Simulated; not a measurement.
# HfTe2 monolayer (2H): modes against uniaxial strain along the armchair direction, normal to a, with the width clamped, part 2 of 3

Wanted: the shifts of the zone-centre modes of HfTe2 monolayer (2H) with strain.

DFT LDA, scalar-relativistic, plane waves, PAW; PAW set soft_1.

So far: Starting point; Relaxation.

**2. Relaxation (continued)**

ELF in the ac plane at fractional y = 0.333, with atoms of Te within 0.2 Å of it. It is the smooth field of the valence electrons, not physical close to the nuclei.

Ten even steps from '_' (0.00) to '@' (0.75), each cell a mean:
```
____________________________
____________________________
____________________________
____________________________
____________________________
____________________________
____________________________
____________________________
____________________________
____________________________
____________________________
____________________________
____________....::::::::..__
--..____::++%%@@@@@@@@@@%%**
##==::--**%%##==--::::==**%%
++--::::==**##**++====++****
::......::==++++++====++++==
##++::--##%%**--......--++##
++::__..==##@@@@@@%%%%@@@@%%
__________..--==++++++==--::
____________________________
____________________________
____________________________
____________________________
```
Columns run along a (3.8 Å), rows up along c (31.0 Å). Atoms in or near the plane, at fractional coordinates: Te at (0.67, 0.38), Te at (0.67, 0.26).

**3. Tight relaxation**

Phonons need small forces and stress, so the relaxation is finished with tight tolerances on 12×12×1 k points.

Contents of input.yaml:

```yaml
crystal:
  lattice:
    - [3.8019099727, 0.0, 0.0]
    - [-1.9009549863, 3.2925506192, 0.0]
    - [0.0, 0.0, 31.0]
  atoms:
    - { symbol: Hf, position: [0.3333333333, 0.6666666667, 0.3225806452] }
    - { symbol: Te, position: [0.6666666667, 0.3333333333, 0.3816277005] }
    - { symbol: Te, position: [0.6666666667, 0.3333333333, 0.2635335898] }
  periodic: [true, true, false]
kpoints:
  mp_grid: { grid: [12, 12, 1] }
hamiltonian:
  xc: lda
  pseudopotentials: { kind: paw, paw: { folder: soft_1 }, xc_functional: pbe }
scf:
  occupations: { method: gaussian, width: 0.02 }
output:
  forces: true
  stress: true
  eigenvalues: true
  write_density: true
  write_potential: true
  elf: true
  volumetric_format: npy
relax:
  adjacent_minimum: "off"
  f_tol: 0.001
  max_steps: 60
  cell: { stress_2d_tol: 0.002 }
```

Launch:

```
> dft run input.yaml --threads 4 --pin off --max-ram 16384MiB --backend cpu --events-out ev --progress --plain --runs-dir out
```

Numbers of over 12 decimals in the logs are rounded to 6 here.

Log:

```text
[...]
Crystal: 3 atoms, lattice volume = 388.057 Å³
Basis set: ecut = 420 eV, 7615 PW (Γ)
Bands: 35, of which v1, the nominal top of the filled ones, is band 29 counted from 1 (28 counted from 0)
Symmetry: 12 space group operations
[...]
k-points: 19 of 144 (time reversal used)
[...]
--- Relaxed structure (3 steps of the walk, 2 accepted, 1 SCFs on fresh bases) ---
[...]
cell:  # Å, volume = 388.0596 Å³
    - [3.801921, -2.8867663233339622e-11, 0]
    - [-1.900960, 3.292560, 0]
    - [0, 0, 31.0]
  atoms:
    - { symbol: Hf, position: [0.333333, 0.666667, 0.322581] }
    - { symbol: Te, position: [0.666667, 0.333333, 0.381622] }
    - { symbol: Te, position: [0.666667, 0.333333, 0.263539] }
[key lines of the parts left out:]
SCF converged after 11 iterations
Free energy (F): -29133.849032 eV
Fermi energy:    -5.479579 eV
P = ½ c Tr σ = -0.0002 N/m
```

Run time: 30 s. Hardware: 4 threads of Arm Neoverse V2, shared host; peak memory 0.74 GiB; 2 min of CPU time.

Little changed from the start: no atom moved by 0.005 Å and no cell edge by 0.1 %.

Numbers from this step:

```
gap on the k-mesh : 0.1095 eV
```

Valence density in the ac plane at fractional y = 0.333, with atoms of Te within 0.2 Å of it. It is the smooth field of the valence electrons, not physical close to the nuclei.

Values in e/Å³, 24 rows by 14 columns, each cell a mean:
```
 0  0  0  0  0  0  0  0  0  0  0  0  0  0
 0  0  0  0  0  0  0  0  0  0  0  0  0  0
 0  0  0  0  0  0  0  0  0  0  0  0  0  0
 0  0  0  0  0  0  0  0  0  0  0  0  0  0
 0  0  0  0  0  0  0  0  0  0  0  0  0  0
 0  0  0  0  0  0  0  0  0  0  0  0  0  0
 0  0  0  0  0  0  0  0  0  0  0  0  0  0
 0  0  0  0  0  0  0  0  0  0  0  0  0  0
 0  0  0  0  0  0  0  0  0  0  0  0  0  0
 0  0  0  0  0  0  0  0  0  0  0  0  0  0
 0  0  0  0  0  0  0  0  0  0  0  0  0  0
 0  0  0  0  0  0  0  0  0  0  0  0  0  0
 0  0  0  0  0  0  0  0  0  0  0  0  0  0
 0  0  0  0  0  0  0  0  0  0  0  0  0  0
 0  0  0  0  0  0  1  3  6  9  8  4  1  0
 0  0  0  0  0  0  0  1  2  2  2  1  0  0
 0  0  0  0  0  0  0  0  0  0  0  0  0  0
 0  0  0  0  0  0  1  3  7 11  9  4  1  1
 0  0  0  0  0  0  0  0  1  1  1  0  0  0
 0  0  0  0  0  0  0  0  0  0  0  0  0  0
 0  0  0  0  0  0  0  0  0  0  0  0  0  0
 0  0  0  0  0  0  0  0  0  0  0  0  0  0
 0  0  0  0  0  0  0  0  0  0  0  0  0  0
 0  0  0  0  0  0  0  0  0  0  0  0  0  0
```
Columns run along a (3.8 Å), rows up along c (31.0 Å). Atoms in or near the plane, at fractional coordinates: Te at (0.67, 0.38), Te at (0.67, 0.26).

ELF in the ac plane at fractional y = 0.333, with atoms of Te within 0.2 Å of it. It is the smooth field of the valence electrons, not physical close to the nuclei.

Ten even steps from '0' (0.00) to '9' (0.75), each cell a mean:
```
00000000000000
00000000000000
00000000000000
00000000000000
00000000000000
00000000000000
00000000000000
00000000000000
00000000000000
00000000000000
00000000000000
00000000000000
00000011222210
31002589999986
74236874322468
53224676544566
21112455544554
75237863111357
52014799988998
00000134555432
00000000000000
00000000000000
00000000000000
00000000000000
```
Columns run along a (3.8 Å), rows up along c (31.0 Å). Atoms in or near the plane, at fractional coordinates: Te at (0.67, 0.38), Te at (0.67, 0.26).

Electrostatic potential energy in the ac plane at fractional y = 0.333, with atoms of Te within 0.2 Å of it. With pseudopotentials it is smooth inside the atoms' cores, unlike the true potential.

Ten even steps from '0' (-27 eV) to '9' (0 eV), each cell a mean:
```
99999999999999
99999999999999
99999999999999
99999999999999
99999999999999
99999999999999
99999999999999
99999999999999
99999999999999
99999999999999
99999999999999
99999999999999
99999999999999
99999999888899
89998620355114
77777753343356
66556777666677
78988510365004
99999876544578
99999999999999
99999999999999
99999999999999
99999999999999
99999999999999
```
Columns run along a (3.8 Å; values clipped at the 3rd and 97th percentile), rows up along c (31.0 Å). Atoms in or near the plane, at fractional coordinates: Te at (0.67, 0.38), Te at (0.67, 0.26).

The largest force component left is 0.0076 meV/Å, within the tolerances set.

**4. Modes at rest**

Phonons follow from the second derivative of the energy, found here by linear response.

The modes at rest are the reference of the series.

input.yaml, the sections that differ from step 3:

```yaml
crystal:
  lattice:
    - [3.8019208911, 0.0, 0.0]
    - [-1.9009604455, 3.2925600749, 0.0]
    - [0.0, 0.0, 31.0]
  atoms:
    - { symbol: Hf, position: [0.3333333333, 0.6666666667, 0.3225806452] }
    - { symbol: Te, position: [0.6666666667, 0.3333333333, 0.3816222871] }
    - { symbol: Te, position: [0.6666666667, 0.3333333333, 0.2635390032] }
  periodic: [true, true, false]
output:
  eigenvalues: true
phonons:
  method: dfpt
# kpoints, hamiltonian, scf: as in step 3
# relax: removed
```

Log:

```text
Warning: crystal.symmetry: narrowed to the stabiliser of the run's FFT grids — unitary ops 12 → 6. A phonons.method: dfpt run fills in the rows of the dynamical matrix that it does not solve by its symmetry operations, which is exact only for operations that map its FFT grids onto themselves: filled in by any other, the frequencies could depend on the order in which like atoms are typed, or, by more than the grids' own error, on where the crystal sits among the grids' points. Excluded: 6 operations. The run can therefore solve more perturbations, solve them on more k-points, or both, and cost more. [rest of the remark cut]
[...]
Crystal: 3 atoms, lattice volume = 388.060 Å³
Basis set: ecut = 420 eV, 7615 PW (Γ), exchange–correlation on 54×54×432 points (8 copies of the dense FFT grid, shifted against one another)
Bands: 35, of which v1, the nominal top of the filled ones, is band 29 counted from 1 (28 counted from 0)
Symmetry: 12 space group operations
k-points: 43 of 144 (irreducible under 2 space group operations, time reversal used)
[...]
SCF iter  14: F=-29133.849009 eV  HF=-29133.849009 eV  |F-HF|=1.46e-11  |Δ(HF+E_count)|=  7.64e-11  Δρ=1.82e-8  dr2=5.26e-12  ethr=1.00e-12  ⟨swp⟩=7.2  Hψ=8058  notcnv=0
SCF 1 converged in 14 iterations: F = -29133.849009 eV  dr2 = 5.26e-12
[...]
DFPT response loops at Γ: preconditioner auto → none (partly filled bands, converged f_vac=0.755); β = 0.50; Broyden in place of MSR1
SCF converged after 14 iterations
Free energy (F): -29133.849009 eV
[...]
Internal energy: -29133.849008 eV  (E = F + TS)
E sigma→0 (E₀):  -29133.849009 eV
Entropy (-TS):   -0.000000 eV (-0.000 meV/atom)
Fermi energy:    -5.479604 eV
[...]
--- Band table (eV; the first three rows and the last of 43) ---
  k-point 0: bands = [... 25 lower, -6.5190, -6.5190, -5.5325, -5.5325, -4.3118, -2.0737, -2.0737, -1.9076, ... 2 higher]
  k-point 1: bands = [... 25 lower, -6.6421, -6.4670, -5.6870, -5.6712, -4.3591, -2.2528, -2.2263, -2.0122, ... 2 higher]
  k-point 2: bands = [... 25 lower, -6.9880, -6.3290, -6.0448, -5.9894, -4.5760, -2.6007, -2.2961, -2.2305, ... 2 higher]
  k-point 42: bands = [... 25 lower, -8.2889, -7.6523, -7.5744, -6.2517, -4.7495, -2.6026, -2.1547, -1.8167, ... 2 higher]
--- Phonons (Γ-DFPT): 6 representative perturbations + reference, on 43 of 144 k-points (Σ response iterations 27) ---
  ASR residual: 1.474e-4 → 0.000e0 eV/Å²; symmetrization residual: 3.025e-5 eV/Å²
  The last average, over the group as it would stand without the narrowing to the FFT grids, took up to 3.180e-5 eV/Å² of the zone centre's force constants
  ASR residual per site (eV/Å²): 3.18e-5 1.47e-4 7.25e-5
  Γ frequencies (cm⁻¹): 0.00 0.00 0.00 59.87 59.87 124.21 124.21 160.29 183.04
  non-analytic LO–TO correction: not included (Born effective charges unavailable; polar crystals: no LO–TO splitting at Γ)
```

Elapsed: 2 min, on 4 threads; peak memory 1.9 GiB; 7.7 min of CPU time.

This step gave:

```
sum-rule residual before enforcement                    : 1.47e-4 eV/Å²
point group                                             : -6m2
highest optical mode at the zone centre (no LO-TO term) : 183.0 cm⁻¹
lowest optical zone-centre mode                         : 59.87 cm⁻¹
```

Without the LO-TO term. Patterns of degenerate modes are one choice out of their space. Modes at Γ, with each element's share of the kinetic energy:

| mode | frequency (cm⁻¹) | symmetry | Hf % | Te % |
| --- | --- | --- | --- | --- |
| 1 | 0.0 | acoustic | 41 | 59 |
| 2 | 0.0 | acoustic | 41 | 59 |
| 3 | 0.0 | acoustic | 41 | 59 |
| 4 | 59.9 | E'' | 0 | 100 |
| 5 | 59.9 | E'' | 0 | 100 |
| 6 | 124.2 | E' | 59 | 41 |
| 7 | 124.2 | E' | 59 | 41 |
| 8 | 160.3 | A1' | 0 | 100 |
| 9 | 183.0 | A2'' | 59 | 41 |

Displacements in mode 5 (59.9 cm⁻¹), the largest set to 1:
```
Hf1  0.00  0.00  0.00
Te2 -1.00 -0.33  0.00
Te3  1.00  0.33  0.00
```

Displacements in mode 8 (160.3 cm⁻¹), the largest set to 1:
```
Hf1  0.00  0.00  0.00
Te2  0.00  0.00 -1.00
Te3  0.00  0.00  1.00
```

Before it was imposed, the acoustic sum rule was missed by 1.5e-4 eV/Å². Small misses are needed for a sound result but don't prove that mesh and cutoff are converged. The lowest optical mode is real, 59.9 cm⁻¹.

**5. Relaxation of a member: uniaxial strain of +1 % along the armchair direction, normal to a, with the width clamped**

The cell takes a uniaxial strain of +1 % along the armchair direction, normal to a, with the width clamped. The cell is held, and the atoms relax in it.

input.yaml, as its differences from that of step 4:

```diff
@@ -3,3 +3,3 @@
     - [3.8019208911, 0.0, 0.0]
-    - [-1.9009604455, 3.2925600749, 0.0]
+    - [-1.9009604455, 3.3254856756, 0.0]
     - [0.0, 0.0, 31.0]
@@ -18,4 +18,8 @@
 output:
+  forces: true
+  stress: true
   eigenvalues: true
-phonons:
-  method: dfpt
+relax:
+  adjacent_minimum: "off"
+  f_tol: 0.001
+  max_steps: 60
```

Log:

```text
[...]
F+E_penalty+E_count = -29133.84651573 eV   max|allowed force component| = 7.994e-4 eV/Å
  cell:  # Å, volume = 391.9402 Å³
    - [3.8019208911, -2.8581680622590568e-11, 0.0]
    - [-1.900960445525, 3.325486, 0.0]
    - [0.0, 0.0, 31.0]
  atoms:
    - { symbol: Hf, position: [0.334176, 0.668351, 0.322581] }
    - { symbol: Te, position: [0.666246, 0.332491, 0.381447] }
    - { symbol: Te, position: [0.666246, 0.332491, 0.263714] }
[key lines of the parts left out:]
SCF converged after 4 iterations
Free energy (F): -29133.846516 eV
Fermi energy:    -5.500651 eV
P = ½ c Tr σ = -0.4308 N/m
```

Wall time 66 s (4 threads); peak memory 0.93 GiB.

Relaxation path:

| step | energy less that of the first step (eV) | largest force component (eV/Å) |
| --- | --- | --- |
| 1 | 0.0000 | 0.0640 |
| 2 | 0.0012 | 0.1480 |
| 3 | -0.0005 | 0.0178 |
| 4 | -0.0006 | 0.0008 |
| 5 | -0.0006 | 0.0008 |

Relaxation step 2 was tried and not accepted.

Forces are held to the 4 operations that the run works with; a distortion that breaks them can't arise in this run.

Final coordinates:

```cif
data_structure
_symmetry_space_group_name_H-M 'P 1'
_symmetry_Int_Tables_number 1
_cell_length_a 3.8019
_cell_length_b 3.8305
_cell_length_c 31.0000
_cell_angle_alpha 90.000
_cell_angle_beta 90.000
_cell_angle_gamma 119.754
_cell_volume 391.94
loop_
_atom_site_label
_atom_site_type_symbol
_atom_site_fract_x
_atom_site_fract_y
_atom_site_fract_z
_atom_site_occupancy
Hf1 Hf 0.33418 0.66835 0.32258 1
Te2 Te 0.66625 0.33249 0.38145 1
Te3 Te 0.66625 0.33249 0.26371 1
```

Numbers from this step:

| Quantity | Value |
| --- | --- |
| gap on the k-mesh | 0.1030 eV |
| area per atom | 4.214 Å² |

The largest force component left is 0.80 meV/Å.

**6. Zone-centre modes of the member: uniaxial strain of +1 % along the armchair direction, normal to a, with the width clamped**

The zone-centre modes follow for uniaxial strain of +1 % along the armchair direction, normal to a, with the width clamped.

input.yaml, the sections that differ from step 5:

```yaml
crystal:
  lattice:
    - [3.8019208911, 0.0, 0.0]
    - [-1.9009604455, 3.3254856756, 0.0]
    - [0.0, 0.0, 31.0]
  atoms:
    - { symbol: Hf, position: [0.3341755933, 0.6683511865, 0.3225806452] }
    - { symbol: Te, position: [0.6662455367, 0.3324910734, 0.3814473884] }
    - { symbol: Te, position: [0.6662455367, 0.3324910734, 0.2637139019] }
  periodic: [true, true, false]
output:
  eigenvalues: true
phonons:
  method: dfpt
# kpoints, hamiltonian, scf: as in step 5
# relax: removed
```

Log:

```text
[...]
Crystal: 3 atoms, lattice volume = 391.940 Å³
Basis set: ecut = 420 eV, 7659 PW (Γ), exchange–correlation on 54×54×432 points (8 copies of the dense FFT grid, shifted against one another)
Bands: 35, of which v1, the nominal top of the filled ones, is band 29 counted from 1 (28 counted from 0)
Symmetry: 4 space group operations
k-points: 43 of 144 (irreducible under 2 space group operations, time reversal used)
[...]
SCF iter  14: F=-29133.846494 eV  HF=-29133.846494 eV  |F-HF|=7.28e-12  |Δ(HF+E_count)|=  3.27e-11  Δρ=2.69e-8  dr2=3.42e-12  ethr=1.00e-12  ⟨swp⟩=15.3  Hψ=11507  notcnv=0
SCF 1 converged in 14 iterations: F = -29133.846494 eV  dr2 = 3.42e-12
  Residual-converged pass: ⟨swp⟩=1.2  Hψ=1689  notcnv=0  max |occ|·‖R‖ = 7.0e-9 eV (tolerance 1.0e-8 eV)  dr2=3.42e-12  dr2_onsite=1.40e-12  max |Δocc| = 5.3e-15
[...]
SCF converged after 14 iterations
Free energy (F): -29133.846494 eV
[...]
Internal energy: -29133.846494 eV  (E = F + TS)
E sigma→0 (E₀):  -29133.846494 eV
Entropy (-TS):   -0.000000 eV (-0.000 meV/atom)
Fermi energy:    -5.500674 eV
[...]
--- Band table (eV; the first three rows and the last of 43) ---
  k-point 0: bands = [... 25 lower, -6.5376, -6.5161, -5.6352, -5.5509, -4.3031, -2.1399, -2.1272, -2.0159, ... 2 higher]
  k-point 1: bands = [... 25 lower, -6.6281, -6.4862, -5.7528, -5.6997, -4.3600, -2.3337, -2.2802, -2.0111, ... 2 higher]
  k-point 2: bands = [... 25 lower, -7.0069, -6.3490, -6.0452, -6.0186, -4.5979, -2.6413, -2.3368, -2.2309, ... 2 higher]
  k-point 42: bands = [... 25 lower, -8.2938, -7.6571, -7.5826, -6.2326, -4.7927, -2.6443, -2.1831, -1.8517, ... 2 higher]
[...]
ASR residual: 1.791e-4 → 0.000e0 eV/Å²; symmetrization residual: 4.521e-5 eV/Å²
[...]
ASR residual per site (eV/Å²): 9.43e-5 1.79e-4 1.58e-4
  Γ frequencies (cm⁻¹): 0.00 0.00 0.00 57.12 59.95 123.42 128.76 159.89 181.22
[...]
```

It took 2.9 min on 4 threads; peak memory 2 GiB.

Numbers from this step:

```yaml
sum_rule_residual_before_enforcement: 1.79e-4 eV/Å²
point_group: mm2
highest_optical_mode_at_the_zone_centre_no_lo_to_term: 181.2 cm⁻¹
lowest_optical_zone_centre_mode: 57.12 cm⁻¹
```

Without the LO-TO term. Patterns of degenerate modes are one choice out of their space. The modes at Γ (shares of kinetic energy by element, %):

| mode | frequency (cm⁻¹) | symmetry | Hf % | Te % |
| --- | --- | --- | --- | --- |
| 1 | 0.0 | acoustic | 41 | 59 |
| 2 | 0.0 | acoustic | 41 | 59 |
| 3 | 0.0 | acoustic | 41 | 59 |
| 4 | 57.1 | A2 | 0 | 100 |
| 5 | 60.0 | B1 | 0 | 100 |
| 6 | 123.4 | B2 | 59 | 41 |
| 7 | 128.8 | A1 | 59 | 41 |
| 8 | 159.9 | A1 | 0 | 100 |
| 9 | 181.2 | B1 | 59 | 41 |

The lowest optical mode is real, 57.1 cm⁻¹, and the highest lies at 181.2 cm⁻¹.

(Part 2 of 3 ends here.)

[Logs are printed without paths, hosts, clocks, repeated set-up lines and the standing remarks that a program may print on its own settings, such as how far it seeks lower states.]

[Hosts, paths, dates, database ids (printed as entryN), source tags and the programs' standing remarks are cut or masked in the printed files.]
